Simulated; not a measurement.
## Band gap of Si2WN4 (MoSi2N4 type monolayer) from density functionals to GW

Aim: the gap of Si2WN4 (MoSi2N4 type monolayer) at several levels of theory on one structure, with the time that each takes.

Program: an electronic-structure code. Level of theory: density functionals, hybrids and G0W0, plane waves, PAW. Results are calculated unless marked as measured.

This is a report of a sequence of runs, with most program output left out.

## Step 1: Set-up

The cell holds 7 atoms: 1 W, 4 N and 2 Si. Cell: a = 2.883 Å, b = 2.883 Å, c = 37.100 Å, α = 90.0°, β = 90.0°, γ = 120.0°. It derives from N4Si2W1. Vacuum lies along c.

The structure was relaxed with PBEsol-D3(BJ). At the settings of the band run the largest force is still 0.08 eV/Å. The runs that relaxed it are not among those shown. Spin-orbit coupling is left out unless a step names it. The Coulomb interaction is cut off across the vacuum.

## Step 2: PBEsol on the 9×9×1 mesh

The cheap functional maps the bands first; the places of the edges decide which points the dearer methods must see.

This step: DFT, PBEsol, plane waves, PAW; PAW set soft_1.

input.yaml

```yaml
crystal:
  lattice:
    - [2.8833109625, 0.0, 0.0]
    - [-1.4416554812, 2.4970205405, 0.0]
    - [0.0, 0.0, 37.1]
  atoms:
    - { symbol: W, position: [0.0, 0.0, 0.5] }
    - { symbol: "N", position: [0.3333333333, 0.6666666667, 0.5334937754] }
    - { symbol: "N", position: [0.3333333333, 0.6666666667, 0.4665062246] }
    - { symbol: Si, position: [0.3333333333, 0.6666666667, 0.5802640851] }
    - { symbol: Si, position: [0.3333333333, 0.6666666667, 0.4197359149] }
    - { symbol: "N", position: [0.6666666667, 0.3333333333, 0.5939483431] }
    - { symbol: "N", position: [0.6666666667, 0.3333333333, 0.4060516569] }
  periodic: [true, true, false]
kpoints:
  mp_grid: { grid: [9, 9, 1] }
  band_path:
    path:
      - [0, 0, 0]
      - [0.5, 0, 0]
      - [0.3333333333333, 0.3333333333333, 0]
      - [0, 0, 0]
    npoints: 10
hamiltonian:
  xc: pbesol
  pseudopotentials: { kind: paw, paw: { folder: soft_1 }, xc_functional: pbe }
scf:
  occupations: { method: fermi_dirac, width: 0.02 }
  n_extra_bands: 6
output:
  eigenvalues: true
  forces: true
  stress: true
  write_density: true
  write_potential: true
  elf: true
  volumetric_format: npy
```

Run with:

```sh
$ dft run input.yaml --threads 2 --pin off --max-ram 92160MiB --backend cuda --events-out ev --progress --plain --runs-dir out --devices 1 --max-vram 13GiB
```

Run time: 9.7 s. Hardware: 1 × NVIDIA H100 80GB HBM3 (shared by 6 runs) with 2 threads of AMD EPYC 7R13 (Zen 3), shared host; peak memory 0.99 GiB; 8.4 s of CPU time.

Numbers from this step:

* filled bands: 21
* gap: 2.092 eV
* valence top at: Γ
* conduction bottom at: K
* least direct gap: 2.438 eV
* cell height: 37.1 Å
* thickness between outer atoms: 6.971 Å
* ionisation potential (top face): 5.180 eV
* electron affinity (top face): 3.088 eV

The gap is indirect, with the least direct gap 0.35 eV higher.

## Step 3: PBEsol+SOC on the 9×9×1 mesh

The many-body steps leave out spin-orbit coupling, so its effect is taken from a two-component run, with twice the bands.

This step: DFT, PBEsol with spin-orbit coupling, plane waves, PAW; PAW set soft_1.

input.yaml: that of step 2 with these lines changed.

```diff
@@ -17,14 +17,13 @@
   band_path:
-    path:
-      - [0, 0, 0]
-      - [0.5, 0, 0]
-      - [0.3333333333333, 0.3333333333333, 0]
-      - [0, 0, 0]
-    npoints: 10
+    path: [[0.0, 0.0, 0.0], [0.5, 0.0, 0.0], [0.3333333333, 0.3333333333, 0.0]]
+    npoints: 1
 hamiltonian:
   xc: pbesol
-  pseudopotentials: { kind: paw, paw: { folder: soft_1 }, xc_functional: pbe }
+  pseudopotentials: { kind: paw_fr, paw: { folder: soft_1 }, xc_functional: pbe }
 scf:
-  occupations: { method: fermi_dirac, width: 0.02 }
-  n_extra_bands: 6
+  occupations: { method: fixed }
+  n_extra_bands: 12
+magnetization:
+  noncollinear: true
+  spin_orbit: true
 output:
@@ -33,5 +32 @@
   stress: true
-  write_density: true
-  write_potential: true
-  elf: true
-  volumetric_format: npy
```

It took 10 s on 1 × NVIDIA H100 80GB HBM3 (shared by 6 runs) with 2 threads; peak memory 1 GiB; 11 s of CPU time.

This step gave:

```yaml
gap: 2.078 eV
valence_top_at: Γ
conduction_bottom_at: K
least_direct_gap: 2.218 eV
cell_height: 37.1 Å
thickness_between_outer_atoms: 6.971 Å
ionisation_potential_top_face: 5.179 eV
electron_affinity_top_face: 3.101 eV
```

The gap stands −0.01 eV against PBEsol.

## Step 4: HSE06 on the 9×9×1 mesh

The screened hybrid is the usual rung above semilocal functionals: a quarter of exact exchange, cut off beyond a few ångström.

This step: DFT, HSE06, plane waves, PAW; PAW set soft_1.

input.yaml: that of step 3 with these lines changed.

```diff
@@ -20,13 +20,8 @@
 hamiltonian:
-  xc: pbesol
-  pseudopotentials: { kind: paw_fr, paw: { folder: soft_1 }, xc_functional: pbe }
+  xc: hse06
+  pseudopotentials: { kind: paw, paw: { folder: soft_1 } }
 scf:
   occupations: { method: fixed }
-  n_extra_bands: 12
-magnetization:
-  noncollinear: true
-  spin_orbit: true
+  n_extra_bands: 6
 output:
   eigenvalues: true
-  forces: true
-  stress: true
```

The job ended after 28 s (1 × NVIDIA H100 80GB HBM3 (shared by 6 runs) with 2 threads; peak memory 1.8 GiB; 37 s of CPU time).

Numbers from this step:

```yaml
gap: 2.684 eV
valence_top_at: Γ
conduction_bottom_at: K
least_direct_gap: 3.029 eV
ionisation_potential_top_face: 5.596 eV
electron_affinity_top_face: 2.911 eV
```

The gap stands +0.59 eV against PBEsol.

## Step 5: G0W0@PBEsol, 9×9×1 mesh, 317 empty bands, screening to 65 eV, PAW set soft_1 files

G0W0 replaces the xc potential by the self-energy, built once from these orbitals. Only a window of levels is corrected, while the sums run over the empty bands that the input names. This step takes PAW set soft_1 files.

This step: G0W0 on PBEsol, plane waves, PAW; PAW set soft_1.

input.yaml: that of step 4 with these lines changed.

```diff
@@ -16,12 +16,13 @@
   mp_grid: { grid: [9, 9, 1] }
-  band_path:
-    path: [[0.0, 0.0, 0.0], [0.5, 0.0, 0.0], [0.3333333333, 0.3333333333, 0.0]]
-    npoints: 1
 hamiltonian:
-  xc: hse06
-  pseudopotentials: { kind: paw, paw: { folder: soft_1 } }
+  xc: pbesol
+  pseudopotentials: { kind: paw, paw: { folder: soft_1 }, xc_functional: pbe }
 scf:
   occupations: { method: fixed }
-  n_extra_bands: 6
-output:
-  eigenvalues: true
+  convergence: { dr2_threshold: 1.0e-10 }
+gw:
+  n_empty_bands: 317
+  ecut_chi: 65.0
+  qp_bands: [v2, c2]
+  qp_kpoints: band_edges
+  screening: { model: contour_deformation }
```

It took 53 s on 1 × NVIDIA H100 80GB HBM3 (shared by 6 runs) with 2 threads; peak memory 1.7 GiB.

Numbers from this step:

```
bands summed                                 : 338
plane waves in the screening matrix          : 283
G0W0 gap on the mesh                         : 3.048 eV
k of the valence top                         : 0, 0, 0
k of the conduction bottom                   : 0.3333, 0.3333, 0
starting gap on the mesh                     : 2.092 eV
least direct G0W0 gap on the computed points : 3.361 eV
```

The gap on the mesh goes from 2.09 eV to 3.05 eV, a correction of +0.96 eV. Between the two edge states, bare exchange in place of the xc potential would open the gap by 5.22 eV, and correlation takes back 4.27 eV.

## Step 6: All levels together

Times are wall times on 1 × NVIDIA H100 80GB HBM3 (shared by 6 runs) with 2 threads of AMD EPYC 7R13 (Zen 3), shared host, good to a factor of about two. G0W0 rows are gaps on the mesh, lowered by the amount that the mesh misses the start's edges, a rough step that assumes the same correction there, and left as they are where G0W0 moved an edge. Each GW time includes its own self-consistent start, and the row with a band path holds that path's cost.

| level | mesh | empty bands, cutoff | gap (eV) | least direct gap (eV) | time |
| --- | --- | --- | --- | --- | --- |
| PBEsol | 9×9×1 | - | 2.09 | 2.44 | 9.7 s |
| PBEsol+SOC | 9×9×1 | - | 2.08 | 2.22 | 10 s |
| HSE06 | 9×9×1 | - | 2.68 | 3.03 | 28 s |
| G0W0@PBEsol | 9×9×1 | 317, 65 eV | 3.05 | - | 53 s |

## Step 7: Outcome

- PBEsol: 2.09 eV
- PBEsol+SOC: 2.08 eV
- HSE06: 2.68 eV
- G0W0@PBEsol: 3.05 eV (338 bands)
- how G0W0 is read: gap on the mesh, lowered by the amount that the mesh misses the start's edges, a rough step that assumes the same correction there
- known limits: not at the basis limit; coarse mesh for a sheet; no spin-orbit coupling

**Reading.** No functional comes within 0.25 eV of G0W0@PBEsol. Of the functionals, HSE06 lies nearest G0W0@PBEsol (−0.36 eV). Spin-orbit coupling changes the PBEsol gap by −0.01 eV; only rows marked SOC hold it. Bands and cutoff are finite, so the gap is not at the basis limit. The miss can reach some tenths of an eV and take either sign; the mesh is an error of its own. The mesh in the plane is coarse for a sheet; gap and any exciton binding can still move on denser ones.

[Paths, hosts, dates, memory and timing lines, banners, echoed tables and standing remarks are left out of the program output.]

[Logs are printed without paths, hosts, clocks, repeated set-up lines and the standing remarks that a program may print on its own settings, such as how far it seeks lower states.]

[Runs of the session that timed out or met a known fault of the program may be left out.]

[Cells called generated may have been cut or substituted from an entry of the Crystallography Open Database or the Materials Project.]

[Hosts, paths, dates, database ids (printed as entryN), source tags and the programs' standing remarks are cut or masked in the printed files.]
